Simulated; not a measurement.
## Structural relaxation of random alloy of the monoclinic HfO2-TiO2 line, x = 0.3125 (96 atoms)

How does random alloy of the monoclinic HfO2-TiO2 line, x = 0.3125 (96 atoms) relax, and what do bonds, charges and levels look like afterwards?

Method: Kohn-Sham DFT, PBE, PAW (set soft_2), plane waves.

### 1. The structure

The cell holds 96 atoms: 22 Hf, 64 O and 10 Ti. Cell: a = 10.119 Å, b = 10.218 Å, c = 10.473 Å, α = 90.0°, β = 99.6°, γ = 90.0°. It derives from HfO2 (monoclinic HfO2-TiO2) and TiO2, repeated 2×2×2. Monoclinic HfO2-TiO2: 96 atoms, 10 of 32 Hf sites given to Ti at random, cell and internal coordinates interpolated linearly between the end members (Vegard's rule); not relaxed, displaced by a Gaussian of 0.02 Å. Lattice constants are starting values near those of PBE.

Before any run, some limits are plain. The host structure and its lattice constant were typed by rule, without a check against the phase diagram. The levels lack spin–orbit coupling, which is large for the heavy elements here.

### 2. Single point at the start

A single point comes first, to see the forces before anything moves.

The input, input.yaml:

```yaml
crystal:
  lattice:
    - [10.11912, 0.0, 0.0]
    - [0.0, 10.21755, 0.0]
    - [-1.74665, 0.0, 10.32681]
  atoms:
    - { symbol: Hf, position: [0.14078, 0.01865, 0.10298] }
    - { symbol: Hf, position: [0.35936, 0.27154, 0.14154] }
    - { symbol: Hf, position: [0.36581, 0.47866, 0.39662] }
    - { symbol: Hf, position: [0.13657, 0.23301, 0.35001] }
    - { symbol: O, position: [0.03674, 0.16525, 0.1757] }
    - { symbol: O, position: [0.46053, 0.41566, 0.0748] }
    - { symbol: O, position: [0.46272, 0.33514, 0.32437] }
    - { symbol: O, position: [0.03943, 0.08576, 0.42447] }
    - { symbol: O, position: [0.22624, 0.37766, 0.23976] }
    - { symbol: O, position: [0.27383, 0.12848, 0.01103] }
    - { symbol: O, position: [0.2739, 0.12022, 0.25867] }
    - { symbol: O, position: [0.22283, 0.36969, 0.48998] }
    - { symbol: Ti, position: [0.1361, 0.02031, 0.60721] }
    - { symbol: Ti, position: [0.36342, 0.26947, 0.64428] }
    - { symbol: Ti, position: [0.36079, 0.48346, 0.8961] }
    - { symbol: Ti, position: [0.13719, 0.23052, 0.85807] }
    - { symbol: O, position: [0.03734, 0.16721, 0.67408] }
    - { symbol: O, position: [0.46219, 0.41376, 0.57582] }
    - { symbol: O, position: [0.46287, 0.33515, 0.82812] }
    - { symbol: O, position: [0.03914, 0.08456, 0.92521] }
    - { symbol: O, position: [0.22318, 0.38145, 0.74099] }
    - { symbol: O, position: [0.27489, 0.12996, 0.50985] }
    - { symbol: O, position: [0.27847, 0.12397, 0.76423] }
    - { symbol: O, position: [0.22157, 0.36817, 0.98902] }
    - { symbol: Hf, position: [0.13817, 0.52157, 0.10461] }
    - { symbol: Hf, position: [0.35853, 0.76925, 0.1476] }
    - { symbol: Ti, position: [0.36263, 0.98164, 0.39557] }
    - { symbol: Hf, position: [0.13749, 0.73052, 0.35479] }
    - { symbol: O, position: [0.03717, 0.66623, 0.1722] }
    - { symbol: O, position: [0.46412, 0.91624, 0.07869] }
    - { symbol: O, position: [0.46524, 0.83436, 0.32577] }
    - { symbol: O, position: [0.03576, 0.58483, 0.42365] }
    - { symbol: O, position: [0.22361, 0.87909, 0.2388] }
    - { symbol: O, position: [0.27729, 0.62812, 0.01237] }
    - { symbol: O, position: [0.27593, 0.62216, 0.25788] }
    - { symbol: O, position: [0.22452, 0.87245, 0.48815] }
    - { symbol: Ti, position: [0.13676, 0.51991, 0.60134] }
    - { symbol: Ti, position: [0.36259, 0.77151, 0.64434] }
    - { symbol: Hf, position: [0.36293, 0.97758, 0.89593] }
    - { symbol: Hf, position: [0.13469, 0.73235, 0.85479] }
    - { symbol: O, position: [0.03738, 0.66448, 0.67597] }
    - { symbol: O, position: [0.4673, 0.91236, 0.57889] }
    - { symbol: O, position: [0.46582, 0.83466, 0.82418] }
    - { symbol: O, position: [0.0385, 0.58365, 0.92233] }
    - { symbol: O, position: [0.22233, 0.88008, 0.74154] }
    - { symbol: O, position: [0.27389, 0.63002, 0.50778] }
    - { symbol: O, position: [0.27702, 0.62109, 0.75964] }
    - { symbol: O, position: [0.22455, 0.8727, 0.99145] }
    - { symbol: Hf, position: [0.63882, 0.02012, 0.10415] }
    - { symbol: Hf, position: [0.8637, 0.27031, 0.14732] }
    - { symbol: Hf, position: [0.86198, 0.47538, 0.39801] }
    - { symbol: Hf, position: [0.64204, 0.23101, 0.35381] }
    - { symbol: O, position: [0.53674, 0.16577, 0.17353] }
    - { symbol: O, position: [0.96045, 0.41499, 0.07457] }
    - { symbol: O, position: [0.96366, 0.33342, 0.32746] }
    - { symbol: O, position: [0.53673, 0.08593, 0.42391] }
    - { symbol: O, position: [0.72861, 0.37529, 0.23875] }
    - { symbol: O, position: [0.7772, 0.13395, 0.00952] }
    - { symbol: O, position: [0.77603, 0.12056, 0.26258] }
    - { symbol: O, position: [0.72383, 0.37233, 0.48938] }
    - { symbol: Ti, position: [0.6354, 0.02046, 0.60497] }
    - { symbol: Hf, position: [0.8646, 0.26963, 0.6448] }
    - { symbol: Hf, position: [0.86346, 0.48062, 0.89654] }
    - { symbol: Hf, position: [0.63773, 0.23242, 0.85472] }
    - { symbol: O, position: [0.54098, 0.16817, 0.67478] }
    - { symbol: O, position: [0.95992, 0.41718, 0.57731] }
    - { symbol: O, position: [0.96447, 0.33604, 0.82572] }
    - { symbol: O, position: [0.53928, 0.0829, 0.92729] }
    - { symbol: O, position: [0.72132, 0.37555, 0.7368] }
    - { symbol: O, position: [0.77439, 0.12681, 0.51379] }
    - { symbol: O, position: [0.77523, 0.11837, 0.76216] }
    - { symbol: O, position: [0.72363, 0.36858, 0.9917] }
    - { symbol: Hf, position: [0.63945, 0.519, 0.10673] }
    - { symbol: Hf, position: [0.86267, 0.77302, 0.14697] }
    - { symbol: Hf, position: [0.86492, 0.98036, 0.39364] }
    - { symbol: Ti, position: [0.64252, 0.72908, 0.35361] }
    - { symbol: O, position: [0.5357, 0.6656, 0.17397] }
    - { symbol: O, position: [0.964, 0.91729, 0.07997] }
    [... 12 atom lines left out ...]
    - { symbol: O, position: [0.96491, 0.83702, 0.82797] }
    - { symbol: O, position: [0.53846, 0.58228, 0.92182] }
    - { symbol: O, position: [0.72157, 0.88141, 0.73951] }
    - { symbol: O, position: [0.77812, 0.62747, 0.50915] }
    - { symbol: O, position: [0.77571, 0.6228, 0.76012] }
    - { symbol: O, position: [0.72498, 0.87103, 0.99034] }
kpoints:
  mp_grid: { grid: [2, 2, 2] }
hamiltonian:
  xc: pbe
scf:
  occupations: { method: fermi_dirac, width: 0.025 }
output:
  forces: true
```

The run is started by

```sh
$ dft run input.yaml --threads 6 --pin off --max-ram 102400MiB --backend cuda --events-out ev --progress --plain --runs-dir out
```

Numbers of over 12 decimals in the logs are rounded to 6 here.

What it wrote:

```text
Engine: dft, x86_64-unknown-linux-gnu
Pseudopotentials: kind: paw
Pseudopotential: Hf, paw, valence charge 26, recommended cutoff 420 eV (normal), Hf.paw
Pseudopotential: O, paw, valence charge 6, recommended cutoff 420 eV (normal), O.paw
Pseudopotential: Ti, paw, valence charge 12, recommended cutoff 420 eV (normal), Ti.paw
[... 5 lines on functional and potentials left out ...]
concurrent solve slots: 4 of 6 are kept, ahead of what memory takes: no pass of the eigensolver takes more rounds on 4
device memory: the entry about to start is reckoned to put 17.5 GiB on a device that reports 70.9 GiB free
GPU FFT provider: cuFFT
GPU libraries: cuBLAS 13.8.2, cuFFT 12.4.0, cuSOLVER 12.3.4
Crystal: 96 atoms, lattice volume = 1067.716 Å³
Basis set: ecut = 420 eV, 20835 PW (Γ), exchange–correlation on 144×144×144 points (8 copies of the dense FFT grid, shifted against one another)
Bands: 634, of which v1, the nominal top of the filled ones, is band 538 counted from 1 (537 counted from 0)
Symmetry: 1 space group operations
Space group: P1 (ITA 1), of the structure as read, at distance tolerance 1.0e-4 Å
k-points: 8
[... 7 lines on functional and potentials left out ...]
Initial density: superposition of atomic densities (neutral atoms: chi_scale 0, normalization atom), corrected by the library's trained network
Initial wavefunctions: pseudopotential atomic-orbital guess
GPU buffer pool allocated for 373248 grid points (all kernels)
GPU transforms: local potential and band sums: pruned to the plane-wave sphere, on 72×72×72
Functional: x = pbe(κ = 0.804, μ = 0.219515), c = pbe(β = 0.066725)
SCF iter   1: F=—  HF=-407336.013145 eV  |F-HF|=—  |Δ(HF+E_count)|=         —  Δρ=5.00e-3  dr2=3.36e-1  ethr=1.77e-3  ⟨swp⟩=4.9  Hψ=15409  notcnv=0  defer=516
preconditioner: auto → Resta (q_TF=auto, 2.732 Å⁻¹)  ε∞=5.8  [insulator: Δε(μ)=2.242 eV  Ē_g=16.553 eV  σ=0.025 eV  W_gap=1.00  n_scr=370 (ndim 8)  ℏωp=36.2 eV  f_vac=0.063  D(μ)=0.00/eV (n_scr^D=0)  ε∞_Penn≈5.8]
SCF iter   2: F=—  HF=-407335.972880 eV  |F-HF|=—  |Δ(HF+E_count)|=   4.03e-2  Δρ=2.76e-3  dr2=7.57e-2  ethr=3.12e-5  ⟨swp⟩=2.0  Hψ=9122  notcnv=0  defer=668
SCF iter   3: F=—  HF=-407335.975911 eV  |F-HF|=—  |Δ(HF+E_count)|=   3.03e-3  Δρ=1.57e-3  dr2=2.95e-2  ethr=7.04e-6  ⟨swp⟩=3.0  Hψ=8457  notcnv=0  defer=588
automatic band count: iteration 3 solves 624 bands in place of 634: the levels show a gap, and the empty bands left out lie too high to hold charge; the band table lists the bands solved (type scf.n_extra_bands for more)
SCF iter   4: F=—  HF=-407335.979366 eV  |F-HF|=—  |Δ(HF+E_count)|=   3.45e-3  Δρ=6.52e-4  dr2=5.64e-3  ethr=2.75e-6  ⟨swp⟩=2.4  Hψ=8499  notcnv=0  defer=588
SCF iter   5: F=—  HF=-407335.967564 eV  |F-HF|=—  |Δ(HF+E_count)|=   1.18e-2  Δρ=2.60e-4  dr2=7.70e-4  ethr=5.24e-7  ⟨swp⟩=2.0  Hψ=7308  notcnv=0  defer=588
SCF iter   6: F=—  HF=-407335.967587 eV  |F-HF|=—  |Δ(HF+E_count)|=   2.27e-5  Δρ=1.33e-4  dr2=1.83e-4  ethr=7.16e-8  ⟨swp⟩=2.0  Hψ=8444  notcnv=0  defer=588
SCF iter   7: F=—  HF=-407335.967587 eV  |F-HF|=—  |Δ(HF+E_count)|=   4.28e-8  Δρ=6.42e-5  dr2=4.73e-5  ethr=1.70e-8  ⟨swp⟩=2.0  Hψ=8524  notcnv=0  defer=588
SCF iter   8: F=—  HF=-407335.975702 eV  |F-HF|=—  |Δ(HF+E_count)|=   8.11e-3  Δρ=2.36e-5  dr2=5.87e-6  ethr=4.40e-9  ⟨swp⟩=2.0  Hψ=9112  notcnv=0  defer=588
SCF iter   9: F=—  HF=-407335.975705 eV  |F-HF|=—  |Δ(HF+E_count)|=   3.02e-6  Δρ=1.36e-5  dr2=1.98e-6  ethr=5.46e-10  ⟨swp⟩=2.0  Hψ=8700  notcnv=0  defer=588
SCF iter  10: F=—  HF=-407335.975706 eV  |F-HF|=—  |Δ(HF+E_count)|=   8.27e-7  Δρ=6.38e-6  dr2=4.96e-7  ethr=1.84e-10  ⟨swp⟩=2.0  Hψ=8700  notcnv=0  defer=588
SCF iter  11: F=—  HF=-407335.975706 eV  |F-HF|=—  |Δ(HF+E_count)|=   5.53e-8  Δρ=3.45e-6  dr2=1.41e-7  ethr=4.61e-11  ⟨swp⟩=2.0  Hψ=8508  notcnv=0  defer=588
SCF iter  12: F=-407335.975706 eV  HF=-407335.975706 eV  |F-HF|=9.90e-9  |Δ(HF+E_count)|=   1.63e-9  Δρ=1.25e-6  dr2=1.94e-8  ethr=9.29e-12  ⟨swp⟩=3.0  Hψ=13624  notcnv=0
SCF 1 converged in 12 iterations: F = -407335.975706 eV  dr2 = 1.94e-8
  greatest PAW one-centre occupation: 0.999 electrons in one spin orbital (limit 2), on the Ti atom at site 60 (counted from 0), in its partial waves of l = 0
SCF converged after 12 iterations
Free energy (F): -407335.975706 eV
Harris-Foulkes:  -407335.975706 eV  (|F-HF|=9.90e-9)
Internal energy: -407335.975706 eV  (E = F + TS)
E sigma→0 (E₀):  -407335.975706 eV
Fermi energy:    13.879558 eV
--- Per-component energies (eV) ---
  E_band       = -2042.983765
  E_kinetic    = 23235.580991
  E_local      = -162250.404961  (includes V_loc(G=0)·N_el)
  E_nonlocal   = -24232.894131
  E_hartree    = 73487.516116
  E_xc         = -12322.485396
  E_vxc        = -13135.325128  (∫ρ·V_xc dr)
  E_paw        = -172979.606475  (= ΣΔE_a)
  E_vpaw       = 27364.876657  (= ΣTr[D̂ρ^β])
  E_aug_tail   = 0.160007  (compensation charges beyond the density's cutoff)
  E_ewald      = -132273.841858
  E_smearing   = -0.000000  (= −TS)
  E_closure    = 0.000000  (closes the sum)
  Σ components = -407335.975706   (vs F -407335.975706, Δ=0.00e0)
--- Forces (eV/Å), atoms counted from 1 ---
  atom   1  Hf    -0.09040615     0.55373200     0.74059523
  atom   2  Hf     0.26729646    -0.64159938     0.41445853
  atom   3  Hf    -1.52683448    -0.03569324    -0.46234608
  atom   4  Hf     1.16024035    -0.77024385     1.39023244
  atom   5  O     -0.37160233    -0.12379894    -0.72759604
  atom   6  O      0.38625473     0.97223824    -0.80865654
  atom   7  O      0.96692456    -0.44644989     0.18109995
  atom   8  O     -0.48161335    -0.86061537     0.88085484
  atom   9  O     -0.60777985     0.43633761    -0.30687913
  atom  10  O      0.22786162     0.23469336    -0.73245125
  atom  11  O      0.98297850    -0.88640097     0.99879463
  atom  12  O     -0.15488785     0.66743778     1.03981636
  atom  13  Ti    -0.07614643     1.07671168    -0.38116065
  atom  14  Ti    -0.30449537     0.54681657     0.43346026
[...]
atom  95  O      0.21005061     0.05457485     0.04022841
  atom  96  O      0.65816378     0.65109921    -0.58675920
  max |Σ_I F_I| component: 2.30e-5 eV/Å
```

Elapsed: 6.3 s, on 1 × NVIDIA H100 80GB HBM3 with 6 threads of AMD EPYC 7R13 (Zen 3), shared host; peak memory 1.4 GiB; 16 s of CPU time.

The column dr2 measures how far the density is from self-consistency, as an energy; F and HF (Harris–Foulkes) agree once it is small.

That memory is the host's; the program planned up to 17.5 GiB on the GPU.

Numbers from this run:

```yaml
free_energy: -407335.9757 eV
free_energy_per_atom: -4243.0831 eV/atom
scf_cycles: 12
r_m_s_force_component: 0.7341 eV/Å
longest_force: 2.603 eV/Å
fermi_energy: 13.88 eV
```

The r.m.s. force component of 0.73 eV/Å sets the starting point.

Neighbours are counted within 2.82 Å (O-Hf), 2.64 Å (O-Ti).

Length of the force by element and coordination:

```csv
element,coordination,atoms,mean length of the force (eV/Å),spread,least,most
Hf,all,22,1.14,0.436,0.307,1.97
O,all,64,1.20,0.604,0.214,2.60
O,3,32,1.46,0.674,0.214,2.60
O,4,32,0.933,0.365,0.221,1.66
Ti,all,10,0.812,0.282,0.248,1.32
```

(Part 1 of 4 ends here.)

[Logs are printed without paths, hosts, clocks, repeated set-up lines and the standing remarks that a program may print on its own settings, such as how far it seeks lower states.]

[Hosts, paths, dates, database ids (printed as entryN), source tags and the programs' standing remarks are cut or masked in the printed files.]
